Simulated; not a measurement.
# How strongly the parts of Be(0001) slab with OCH3 (125 atoms) bind, part 2 of 3

How much energy holds the two parts of Be(0001) slab with OCH3 (125 atoms) together, how does it fall off with distance, and how much does it hang on the functional?

Kohn-Sham DFT, PBEsol, PAW (set soft_2), plane waves.

The cell: 120 Be, 1 O, 1 C and 3 H. 40 of the 125 atoms are held fixed where they were built.

So far. Step 2 (Single point at the start): The r.m.s. force at the start is 0.45 eV/Å. Step 3 (Relaxation): The relaxation converged after 6 steps, 1.71 eV below its start, with a largest force component of 0.035 eV/Å on the free atoms.

## Step 4: Single point at the relaxed geometry

One more single point at the end of the walk gives the fuller output and checks the residual forces.

The input, input.yaml:

```yaml
crystal:
  lattice:
    - [9.144, 0.0, 0.0]
    - [5.715, 9.89867, 0.0]
    - [0.0, 0.0, 23.679]
  atoms:
    - { symbol: Be, position: [0.00103, 0.99487, 0.25477] }
    - { symbol: Be, position: [0.91675, 0.13954, 0.3293] }
    - { symbol: Be, position: [0.00072, 0.00139, 0.40468] }
    - { symbol: Be, position: [0.9172, 0.13499, 0.48133] }
    - { symbol: Be, position: [0.00092, 0.00173, 0.55661] }
    - { symbol: Be, position: [0.91774, 0.13497, 0.63379] }
    [... 113 atom lines left out ...]
    - { symbol: Be, position: [0.66751, 0.93333, 0.63316] }
    - { symbol: O, position: [0.25065, 0.40182, 0.6732] }
    - { symbol: C, position: [0.24961, 0.4022, 0.73452] }
    - { symbol: H, position: [0.31228, 0.45744, 0.7491] }
    - { symbol: H, position: [0.11742, 0.45267, 0.74859] }
    - { symbol: H, position: [0.31823, 0.29675, 0.74901] }
kpoints:
  mp_grid: { grid: [3, 2, 1] }
hamiltonian:
  xc: pbesol
scf:
  occupations: { method: methfessel_paxton, width: 0.15 }
output:
  forces: true
  populations: true
  dos:
    method: { smearing: { sigma: 0.15 } }
    de: 0.1
    projected:
      site_lists:
        Be: [Be]
        C: [C]
        H: [H]
        O: [O]
        OCH3_adsorbates: [120, 121, 122, 123, 124]
  eigenvalues: true
  write_density: true
  write_potential: true
  volumetric_format: npy
  elf: true
```

Run with:

```console
$ dft run input.yaml --threads 4 --pin off --max-ram 15872MiB --backend cpu --events-out ev --progress --plain --runs-dir out
```

Numbers of over 12 decimals in the logs are rounded to 6 here.

What it wrote:

```text
[...]
Crystal: 125 atoms, lattice volume = 2143.268 Å³
Basis set: ecut = 420 eV, 41917 PW (Γ), exchange–correlation on 128×160×320 points (8 copies of the dense FFT grid, shifted against one another)
Bands: 252, of which v1, the nominal top of the filled ones, is band 127 counted from 1 (126 counted from 0)
Symmetry: 1 space group operations
[...]
k-points: 4 of 6 (time reversal used)
[...]
SCF iter   1: F=—  HF=-11675.096892 eV  |F-HF|=—  |Δ(HF+E_count)|=         —  Δρ=3.09e-3  dr2=3.04e0  ethr=1.77e-3  ⟨swp⟩=11.0  Hψ=8437  notcnv=0  defer=226
[...]
SCF iter   9: F=-11674.986349 eV  HF=-11674.986349 eV  |F-HF|=2.11e-8  |Δ(HF+E_count)|=   1.47e-7  S|Δr|=    0.00e0  Δρ=5.45e-7  dr2=8.74e-9  ethr=3.95e-11  ⟨swp⟩=38.2  Hψ=12186  notcnv=0
SCF 1 converged in 9 iterations: F = -11674.986349 eV  dr2 = 8.74e-9
[...]
WARN: The output density's exchange-correlation potential varies sharply where the density is thin. Do not read a vacuum level from v_tot or v_xc, or from such a field of the output density. On a cell that repeats whose density bears no net charge and no dipole along the vacuum's axis use v_es (v_loc + v_h of the components); [...]
SCF converged after 9 iterations
[...]
Free energy (F): -11674.986349 eV
[...]
Internal energy: -11674.990079 eV  (E = F + TS)
E sigma→0 (E₀):  -11674.987282 eV
Entropy (-TS):   0.003730 eV (0.030 meV/atom)
Fermi energy:    0.770840 eV
[...]
--- Forces (eV/Å), atoms counted from 1 ---
  atom   1  Be     0.23599425     0.43142669    -0.18686914
  atom   2  Be    -0.22354109    -0.39616470     0.01381607
  atom   3  Be     0.00074547    -0.00008877     0.00028218
  atom   4  Be    -0.00030382     0.00021848    -0.00299804
  atom   5  Be     0.00348148    -0.00302523    -0.00580966
  atom   6  Be    -0.00185632    -0.00094933    -0.00185100
  atom   7  Be    -0.21903289    -0.09621385     0.21259656
  atom   8  Be     0.15114109     0.21124737    -0.23239836
  atom   9  Be     0.00151188     0.00079956     0.00265729
  atom  10  Be     0.00100045    -0.00032425    -0.00081982
  atom  11  Be     0.00202769     0.00071507     0.00237919
  atom  12  Be    -0.00685007     0.00004136     0.00538465
  atom  13  Be     0.07735696    -0.36711818    -0.01705750
  atom  14  Be     0.11714816     0.00458964    -0.05029407
[...]
atom 124  H     -0.01827161     0.01260938    -0.00129423
  atom 125  H     -0.00150023    -0.02108828    -0.00709602
  max |Σ_I F_I| component: 9.33e-5 eV/Å
--- Band table (eV) ---
[...]
--- Löwdin populations: 125 sites ---
  site symbol       q [e]
     0     Be      1.2441
     1     Be      1.3178
     2     Be      1.2953
[...]
124      H      0.7787
  spilling = 0.338848 (of n_electrons = 253.000000)
```

Run time: 3.4 min. Hardware: 4 threads of Arm Neoverse V1, shared host; peak memory 7.6 GiB.

The program notes that the exchange-correlation potential is rough where the density is thin.

The longest force on a free atom is 0.039 eV/Å; the force values below include the held atoms.

Numbers from this run:

```
free energy                             : -11674.9863 eV
free energy per atom                    : -93.3999 eV/atom
SCF cycles                              : 9
r.m.s. force component                  : 0.1102 eV/Å
longest force                           : 0.5636 eV/Å
Fermi energy                            : 0.7708 eV
levels partly filled by over 2 per cent : 11
spilling of the projection              : 0.3388
```

Neighbours are counted within 2.73 Å (Be-Be), 2.08 Å (Be-O), 1.34 Å (H-C), 1.73 Å (C-O), the cutoffs taken from the relaxation.

Length of the force by element and coordination:

```tsv
element	coordination	atoms	mean length of the force (eV/Å)	spread	least	most
Be	all	120	0.106	0.163	8.0e-4	0.564
Be	9	37	0.169	0.176	0.0015	0.526
Be	10	3	0.0082	0.0026	0.0059	0.0118
Be	12	80	0.0811	0.151	8.0e-4	0.564
C	all	1	0.0322	0	0.0322	0.0322
H	all	3	0.0232	0.0013	0.0222	0.0251
O	all	1	0.0387	0	0.0387	0.0387
```

By region:

```tsv
region	atoms	mean length of the force (eV/Å)
slab	120	0.106
OCH3 adsorbates	5	0.028
```

States in the cell by windows of 1 eV, zero at the Fermi level; the larger projections on atomic orbitals stand beside the total:

```tsv
from (eV)	to (eV)	total	Be s
-14	-13	2.0	0.1
-13	-11	0.0	0.0
-11	-10	2.7	2.6
-10	-9	9.7	9.0
-9	-8	18.2	13.2
-8	-7	16.9	15.6
-7	-6	21.2	19.1
-6	-5	25.7	20.0
-5	-4	29.7	20.6
-4	-3	27.9	16.1
-3	-2	31.9	14.6
-2	-1	36.4	14.0
-1	0	28.8	8.6
0	1	16.1	3.1
1	2	11.2	1.4
2	3	36.1	13.2
3	4	43.0	10.3
4	5	37.1	7.9
```

Between -23 and -14 eV lie 2 more states.

The levels nearest the highest filled one (over half full), pooled over k-points and spins:

```tsv
level less the highest filled one (eV)	occupation
-0.0875	1.92
-0.0607	1.76
-0.045	1.64
-0.0415	1.61
-0.0036	1.23
0	1.19
0.0323	0.826
0.0327	0.822
0.105	0.168
0.123	0.075
0.165	-0.048
0.181	-0.065
```

Planar average of the electrostatic potential energy along the normal, with the Fermi level as zero, after a running mean with a triangular window 4 Å wide at its base:

```tsv
height (Å)	potential energy (eV)
0.0	5.07
0.7	5.12
1.3	5.16
2.1	5.21
2.7	5.21
3.4	4.95
4.0	3.88
4.7	0.89
5.3	-1.96
6.1	-5.09
6.7	-6.08
7.4	-6.50
8.1	-6.66
8.7	-6.64
9.5	-6.90
10.1	-6.83
10.8	-6.81
11.4	-6.93
12.1	-6.68
12.7	-6.66
13.5	-6.56
14.1	-6.29
14.8	-5.58
15.4	-3.60
16.1	-0.39
16.9	2.49
17.5	3.68
18.2	4.20
18.8	4.45
19.5	4.70
20.1	4.80
20.9	4.86
21.5	4.90
22.2	4.96
22.8	5.00
23.5	5.06
```

Electrostatic potential energy in the cb plane at fractional x = 0.246, with atoms of Be and O and C within 0.2 Å of it. With pseudopotentials it is smooth inside the atoms' cores, unlike the true potential.

Ten even steps from '0' (-37 eV) to '9' (6 eV), each cell a mean:
```
88886214788888621488888999999999999999999999
65788777886578877888667899999999999999999999
65688878876578888887657899999999999999999999
87887325788788633588888999999999999999999999
88885001788888400278889999999999999999999999
88887324788788632588878999999999999999999999
65688878876578887887657899999999999999999999
65688778886678877888667999999999999999999999
88886314788888621488888999999999999999999999
88885001688888400278889999999999999999999999
77887435787788743688778899999999999999999999
65688888875578888888657899988999999999999999
76788667887678766888777678766899999999999999
88886103788887401588872004101689999999999999
88885002788887300488871003100589999999999999
77787556887778755788776457645899999999999999
65788888875578888888657899988899999999999999
87887656887778755788778899999999999999999999
88885102788888500278889999999999999999999999
88886103788888510378889999999999999999999999
76788767886678866788768999999999999999999999
65688888876578888887557899999999999999999999
77787536887788744688778999999999999999999999
88885001788888400278889999999999999999999999
```
Columns run along c (16.0 Å, from fractional 0.32 to 0.99 of the cell; values clipped at the 3rd and 97th percentile), rows up along b (11.4 Å). Atoms in or near the plane, at fractional coordinates: Be at (0.40, 0.00), Be at (0.56, 0.00), Be at (0.40, 0.20), Be at (0.56, 0.20), Be at (0.40, 0.40), Be at (0.55, 0.40), Be at (0.41, 0.60), Be at (0.56, 0.60), Be at (0.40, 0.80), Be at (0.56, 0.80), O at (0.67, 0.40), C at (0.73, 0.40).

ELF in the cb plane at fractional x = 0.246, with atoms of Be and O and C within 0.2 Å of it. It is the smooth field of the valence electrons, not physical close to the nuclei.

Values, 13 rows by 16 columns, each cell a mean:
```
0.57 0.48 0.39 0.58 0.58 0.33 0.52 0.63 0.57 0.15 0.01 0.00 0.00 0.00 0.00 0.00
0.45 0.54 0.50 0.49 0.52 0.48 0.53 0.53 0.52 0.14 0.01 0.00 0.00 0.00 0.00 0.00
0.73 0.35 0.21 0.71 0.65 0.09 0.49 0.79 0.67 0.18 0.01 0.00 0.00 0.00 0.00 0.00
0.41 0.56 0.54 0.46 0.51 0.53 0.54 0.48 0.54 0.16 0.01 0.00 0.00 0.00 0.00 0.00
0.63 0.45 0.34 0.63 0.59 0.27 0.52 0.71 0.62 0.12 0.01 0.00 0.00 0.00 0.00 0.00
0.67 0.42 0.30 0.65 0.61 0.22 0.52 0.70 0.39 0.12 0.44 0.12 0.00 0.00 0.00 0.00
0.41 0.56 0.57 0.43 0.51 0.55 0.58 0.31 0.44 0.48 0.85 0.18 0.00 0.00 0.00 0.00
0.74 0.35 0.22 0.69 0.67 0.09 0.40 0.43 0.65 0.47 0.46 0.06 0.00 0.00 0.00 0.00
0.51 0.52 0.48 0.50 0.57 0.44 0.54 0.35 0.61 0.51 0.74 0.12 0.00 0.00 0.00 0.00
0.55 0.47 0.43 0.56 0.56 0.37 0.56 0.55 0.26 0.19 0.58 0.13 0.00 0.00 0.00 0.00
0.70 0.37 0.24 0.69 0.63 0.14 0.49 0.78 0.62 0.09 0.02 0.01 0.00 0.00 0.00 0.00
0.38 0.59 0.57 0.43 0.49 0.58 0.55 0.45 0.52 0.15 0.01 0.00 0.00 0.00 0.00 0.00
0.68 0.40 0.26 0.67 0.63 0.16 0.50 0.75 0.65 0.18 0.01 0.00 0.00 0.00 0.00 0.00
```
Columns run along c (16.0 Å, from fractional 0.32 to 1.00 of the cell), rows up along b (11.4 Å). Atoms in or near the plane, at fractional coordinates: Be at (0.40, 0.00), Be at (0.56, 0.00), Be at (0.40, 0.20), Be at (0.56, 0.20), Be at (0.40, 0.40), Be at (0.55, 0.40), Be at (0.41, 0.60), Be at (0.56, 0.60), Be at (0.40, 0.80), Be at (0.56, 0.80), O at (0.67, 0.40), C at (0.73, 0.40).

11 levels are partly filled, by over 2 % (on the run's k-points): at this level the cell shows no clear gap. Levels of broken or missing bonds inside a gap of the host would look the same. The potential slopes across the vacuum by 0.073 eV/Å: the slab bears a dipole, and with periodic images along the normal there is no flat vacuum level to read.

## Step 5: The lower part alone

The lower part (slab) is solved alone, atoms held, in the same cell.

The input, input.yaml:

```yaml
crystal:
  lattice:
    - [9.144, 0.0, 0.0]
    - [5.715, 9.89867, 0.0]
    - [0.0, 0.0, 23.679]
  atoms:
    - { symbol: Be, position: [0.00103, 0.99487, 0.25477] }
    - { symbol: Be, position: [0.91675, 0.13954, 0.3293] }
    - { symbol: Be, position: [0.00072, 0.00139, 0.40468] }
    - { symbol: Be, position: [0.9172, 0.13499, 0.48133] }
    - { symbol: Be, position: [0.00092, 0.00173, 0.55661] }
    - { symbol: Be, position: [0.91774, 0.13497, 0.63379] }
    [... 108 atom lines left out ...]
    - { symbol: Be, position: [0.7498, 0.80181, 0.25142] }
    - { symbol: Be, position: [0.66297, 0.93729, 0.32754] }
    - { symbol: Be, position: [0.74854, 0.80227, 0.40415] }
    - { symbol: Be, position: [0.66692, 0.93489, 0.48038] }
    - { symbol: Be, position: [0.75266, 0.79944, 0.55619] }
    - { symbol: Be, position: [0.66751, 0.93333, 0.63316] }
kpoints:
  mp_grid: { grid: [3, 2, 1] }
hamiltonian:
  xc: pbesol
scf:
  occupations: { method: methfessel_paxton, width: 0.15 }
output:
  forces: true
  eigenvalues: true
  write_density: true
  write_potential: true
  volumetric_format: npy
```

What it wrote:

```text
[...]
Crystal: 120 atoms, lattice volume = 2143.268 Å³
Basis set: ecut = 420 eV, 41917 PW (Γ), exchange–correlation on 128×160×320 points (8 copies of the dense FFT grid, shifted against one another)
Bands: 240, of which v1, the nominal top of the filled ones, is band 120 counted from 1 (119 counted from 0)
Symmetry: 1 space group operations
[...]
k-points: 4 of 6 (time reversal used)
[...]
SCF iter   1: F=—  HF=-10818.512607 eV  |F-HF|=—  |Δ(HF+E_count)|=         —  Δρ=1.98e-3  dr2=2.66e-1  ethr=1.77e-3  ⟨swp⟩=11.2  Hψ=8101  notcnv=0  defer=198
[...]
SCF iter   7: F=—  HF=-10818.506971 eV  |F-HF|=—  |Δ(HF+E_count)|=   8.84e-7  S|Δr|=    0.00e0  Δρ=2.02e-6  dr2=4.11e-7  ethr=6.17e-10  ⟨swp⟩=2.8  Hψ=1203  notcnv=0  defer=221
SCF iter   8: F=-10818.506971 eV  HF=-10818.506971 eV  |F-HF|=2.26e-8  |Δ(HF+E_count)|=   6.63e-8  S|Δr|=    0.00e0  Δρ=6.81e-7  dr2=4.91e-8  ethr=4.17e-11  ⟨swp⟩=39.0  Hψ=11858  notcnv=0
SCF 1 converged in 8 iterations: F = -10818.506971 eV  dr2 = 4.91e-8
[...]
WARN: The input density's exchange-correlation potential varies sharply where the density is thin. Do not read a vacuum level from v_tot or v_xc, or from such a field of the output density. On a cell that repeats whose density bears no net charge and no dipole along the vacuum's axis use v_es (v_loc + v_h of the components); [...]
SCF converged after 8 iterations
[...]
Free energy (F): -10818.506971 eV
[...]
Internal energy: -10818.494036 eV  (E = F + TS)
E sigma→0 (E₀):  -10818.503738 eV
Entropy (-TS):   -0.012935 eV (-0.108 meV/atom)
Fermi energy:    0.450187 eV
Step filling:    the computed levels leave a gap of 0.0043 eV = 0.0 smearing widths at the electron count; against every level under it full and every level over it empty, smearing changes F+E_penalty+E_count by -22.701 meV and its σ→0 estimate by -19.467 meV
[...]
Σ components = -10818.506971   (vs F -10818.506971, Δ=0.00e0)
--- Forces (eV/Å), atoms counted from 1 ---
  atom   1  Be     0.22095262     0.43072578    -0.23090333
  atom   2  Be    -0.22783917    -0.38218153    -0.00945184
  atom   3  Be    -0.02123970     0.01388511     0.00379443
  atom   4  Be    -0.02206255     0.00725416    -0.09211537
[...]
atom 120  Be    -0.00388629    -0.03688359    -0.03541629
  max |Σ_I F_I| component: 2.55e-5 eV/Å
--- Band table (eV) ---
[...]
```

The job ended after 3 min (4 threads; peak memory 7.1 GiB; 11 min of CPU time).

## Step 6: The upper part alone

The upper part (OCH3 adsorbates) is solved alone in the same way, with spin, in case cut bonds leave unpaired electrons.

input.yaml, the sections that differ from step 5:

```yaml
crystal:
  lattice:
    - [9.144, 0.0, 0.0]
    - [5.715, 9.89867, 0.0]
    - [0.0, 0.0, 23.679]
  atoms:
    - { symbol: O, position: [0.25065, 0.40182, 0.6732], spin: 1.0 }
    - { symbol: C, position: [0.24961, 0.4022, 0.73452], spin: 1.0 }
    - { symbol: H, position: [0.31228, 0.45744, 0.7491] }
    - { symbol: H, position: [0.11742, 0.45267, 0.74859] }
    - { symbol: H, position: [0.31823, 0.29675, 0.74901] }
magnetization:
  spin_polarized: true
scf:
  occupations: { method: methfessel_paxton, width: 0.15 }
  lower_state_search: "off"
# kpoints, hamiltonian, output: as in step 5
```

What it wrote:

```text
[...]
Crystal: 5 atoms, lattice volume = 2143.268 Å³
Basis set: ecut = 420 eV, 41917 PW (Γ), exchange–correlation on 128×160×320 points (8 copies of the dense FFT grid, shifted against one another)
Bands: 13, of which v1, the nominal top of the filled ones, is band 7 counted from 1 (6 counted from 0)
Symmetry: 1 space group operations
[...]
k-points: 4 of 6 (time reversal used)
[...]
Starting moments: Σ|m| = 2 μB on 2 of 5 sites
[...]
SCF iter   1: F=—  HF=-853.138423 eV  |F-HF|=—  |Δ(HF+E_count)|=         —  Δρ=1.03e-2 (↑7.35e-3 ↓1.03e-2)  dr2=5.19e0  dr2_m=3.94e-1  M=1.000 μB ∫|m|=1.034 μB  β_m=0.30  ethr=3.10e-3  ⟨swp⟩=10.2  Hψ=954  notcnv=0
[...]
SCF iter   7: F=—  HF=-851.610004 eV  |F-HF|=—  |Δ(HF+E_count)|=   6.64e-3  S|Δr|=    0.00e0  Δρ=7.05e-4 (↑6.86e-4 ↓7.05e-4)  dr2=3.77e-5  dr2_m=9.48e-3  M=1.000 μB ∫|m|=1.029 μB  β_m=0.30  ethr=1.68e-6  ⟨swp⟩=2.5  Hψ=170  notcnv=0  defer=10
[...]
spin-set hold released at iteration 7 (site moments contracting): the magnetisation degrees of freedom join the quasi-Newton model from the next iteration; the mixer history was flushed
SCF iter   8: F=—  HF=-851.613743 eV  |F-HF|=—  |Δ(HF+E_count)|=   3.74e-3  S|Δr|=    0.00e0  Δρ=5.33e-4 (↑5.18e-4 ↓5.33e-4)  dr2=4.14e-5  dr2_m=5.40e-3  M=1.000 μB ∫|m|=1.032 μB  β_m=0.65  ethr=2.90e-7  ⟨swp⟩=4.0  Hψ=231  notcnv=0  defer=10
SCF iter   9: F=—  HF=-851.618871 eV  |F-HF|=—  |Δ(HF+E_count)|=   5.13e-3  S|Δr|=    0.00e0  Δρ=2.07e-4 (↑6.45e-5 ↓2.07e-4)  dr2=2.41e-4  dr2_m=2.82e-4  M=1.000 μB ∫|m|=1.044 μB  β_m=0.82  ethr=2.90e-7  ⟨swp⟩=3.0  Hψ=206  notcnv=0  defer=10
[...]
SCF iter  14: F=—  HF=-851.618804 eV  |F-HF|=—  |Δ(HF+E_count)|=   1.86e-5  S|Δr|=    0.00e0  Δρ=1.80e-5 (↑1.15e-6 ↓1.80e-5)  dr2=2.10e-6  dr2_m=1.60e-6  M=1.000 μB ∫|m|=1.046 μB  β_m=0.83  ethr=6.54e-8  ⟨swp⟩=2.5  Hψ=161  notcnv=0  defer=9
SCF iter  15: F=-851.618804 eV  HF=-851.618804 eV  |F-HF|=7.02e-10  |Δ(HF+E_count)|=   4.56e-7  S|Δr|=    0.00e0  Δρ=1.63e-6 (↑2.78e-7 ↓1.63e-6)  dr2=1.82e-8  dr2_m=1.32e-8  M=1.000 μB ∫|m|=1.046 μB  ethr=7.69e-10  ⟨swp⟩=21.2  Hψ=1320  notcnv=0
smearing (spin ↓): bands 5 to 6 share 1.000 electrons (bands counted from 0; each is filled to between 0.4955 and 0.5044 of a full level; at each k-point the levels lie within 1.5e-3 eV, against a smearing width of 0.1500 eV). The entropy term TS of this state is 0.0423 eV
SCF 1 converged in 15 iterations: F = -851.618804 eV  dr2 = 1.82e-8
[...]
this state was not tested for a lower state beside it, because cold or Methfessel-Paxton smearing, or corrected tetrahedra, fill the levels in a way that the test cannot read (fill_not_monotonic; see scf.lower_state_search)
SCF converged after 15 iterations
Magnetization: 1.0000 μB (7.0000 up, 6.0000 down)
Absolute magnetization: 1.0467 μB (∫|ρ↑−ρ↓|, with the PAW one-centre terms)
[...]
Per-site moments (μB) at R_I (Å): [(0.567621, 0.598958), (0.00119677, 0.453291), (0.020414, 0.453386), (0.020143, 0.453291), (0.020279, 0.453354)]
Free energy (F): -851.618804 eV
[...]
Internal energy: -851.576493 eV  (E = F + TS)
E sigma→0 (E₀):  -851.608226 eV
Entropy (-TS):   -0.042311 eV (-8.462 meV/atom)
Fermi energy:    -5.725428 eV
[...]
Σ components = -851.618804   (vs F -851.618804, Δ=0.00e0)
--- Forces (eV/Å), atoms counted from 1 ---
  atom   1  O     -0.00290126     0.00769848     2.46826547
  atom   2  C      0.00518732    -0.01006250    -3.10183862
  atom   3  H      0.16837987     0.10196440     0.20450819
  atom   4  H     -0.17776916     0.09769917     0.21665713
  atom   5  H      0.00714181    -0.19728693     0.21249902
  max |Σ_I F_I| component: 9.12e-5 eV/Å
--- Band table (eV; the first three rows and the last of 8) ---
  k-point 0 ↑: bands = [... 3 lower, -11.2543, -10.1464, -7.1153, -7.1015, -0.6185, 0.0323, 0.2139, 0.6874, ... 2 higher]
[...]
```

Run time: 15 s. Hardware: 4 threads; peak memory 2.1 GiB.

The program notes that the stability of the SCF solution was not settled. Further notices: open shared shell at semilocal close.

The whole (-11674.986 eV) less the lower (-10818.507 eV) and the upper part (-851.619 eV) leaves -4.861 eV.

[end of part 2 of 3]

[Logs are printed without paths, hosts, clocks, repeated set-up lines and the standing remarks that a program may print on its own settings, such as how far it seeks lower states.]

[Hosts, paths, dates, database ids (printed as entryN), source tags and the programs' standing remarks are cut or masked in the printed files.]
